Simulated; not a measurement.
Computed results, one entry a study.

```json
{"subject": "Simulated STM of 1T-MnSSe, 2 layers, AB", "lattice_ang": [[3.33, 0.0, 0.0], [-1.665, 2.8839, 0.0], [0.0, 0.0, 25.6258]], "atoms": [["Se", 0.6667, 0.3333, 0.3317], ["Mn", 1.0, 1.0, 0.3913], ["S", 0.3333, 0.6667, 0.441], ["Se", 1.0, 0.0, 0.5588], ["Mn", 0.3333, 0.6667, 0.6182], ["S", 0.6667, 0.3333, 0.6683]], "method": "plane-wave DFT, PBE-D4, built-in PAW; Tersoff-Hamann images (and 3 further levels or steps)", "program": "unnamed code", "settings_of_one_run": "cutoff 420 eV, 24×24×1 k-mesh, Fermi-Dirac occupations, smearing width 0.05 eV, collinear spin, surface 1T-MnSSe, 2 layers, AB, biases (-1.2, -2, -2.8, 1.2, 2, 2.8) V, heights (2.5, 4) Å, starting moments -0.03 2.55 -0.01 0.04 -2.61 0.01 μB", "cost": "6 runs, 9.3 min in all on 4 threads of Arm Neoverse V2, shared host (the runs of this entry)", "notes": "In doubt: warnings of the run leave room for a lower electronic state (in some of the runs), so energies may not be the lowest and differences between runs may mislead. The run is spin-polarised, with a total moment of -0.04 μB a cell (absolute 5.96). The program’s warnings: dispersion switch in reach and xc potential rough in thin density. Spin-orbit coupling is left out. The program flags that a lower electronic or magnetic state may exist in some of these runs, so differences between them are in doubt.", "results": {"work_function": "5.56 eV", "filled_states_sample_bias_minus_1p2_v_setpoint_the_mean_density_at_2p5_a": "corrugation 0.43 Å, highest over S", "filled_states_sample_bias_minus_1p2_v_setpoint_the_mean_density_at_4_a": "corrugation 0.099 Å, highest over S", "filled_states_sample_bias_minus_2_v_setpoint_the_mean_density_at_2p5_a": "corrugation 0.55 Å, highest over S", "filled_states_sample_bias_minus_2_v_setpoint_the_mean_density_at_4_a": "corrugation 0.13 Å, highest over S", "filled_states_sample_bias_minus_2p8_v_setpoint_the_mean_density_at_2p5_a": "corrugation 0.64 Å, highest over S", "filled_states_sample_bias_minus_2p8_v_setpoint_the_mean_density_at_4_a": "corrugation 0.17 Å, highest over S", "empty_states_sample_bias_plus_1p2_v_setpoint_the_mean_density_at_2p5_a": "corrugation 0.44 Å, highest over S", "empty_states_sample_bias_plus_1p2_v_setpoint_the_mean_density_at_4_a": "corrugation 0.10 Å, highest over S", "empty_states_sample_bias_plus_2_v_setpoint_the_mean_density_at_2p5_a": "corrugation 0.39 Å, highest over S", "empty_states_sample_bias_plus_2_v_setpoint_the_mean_density_at_4_a": "corrugation 0.093 Å, highest over S", "empty_states_sample_bias_plus_2p8_v_setpoint_the_mean_density_at_2p5_a": "corrugation 0.31 Å, highest over S", "empty_states_sample_bias_plus_2p8_v_setpoint_the_mean_density_at_4_a": "corrugation 0.075 Å, highest over S"}}
```

[Logs are printed without paths, hosts, clocks, repeated set-up lines and the standing remarks that a program may print on its own settings, such as how far it seeks lower states.]

[Hosts, paths, dates, database ids (printed as entryN), source tags and the programs' standing remarks are cut or masked in the printed files.]
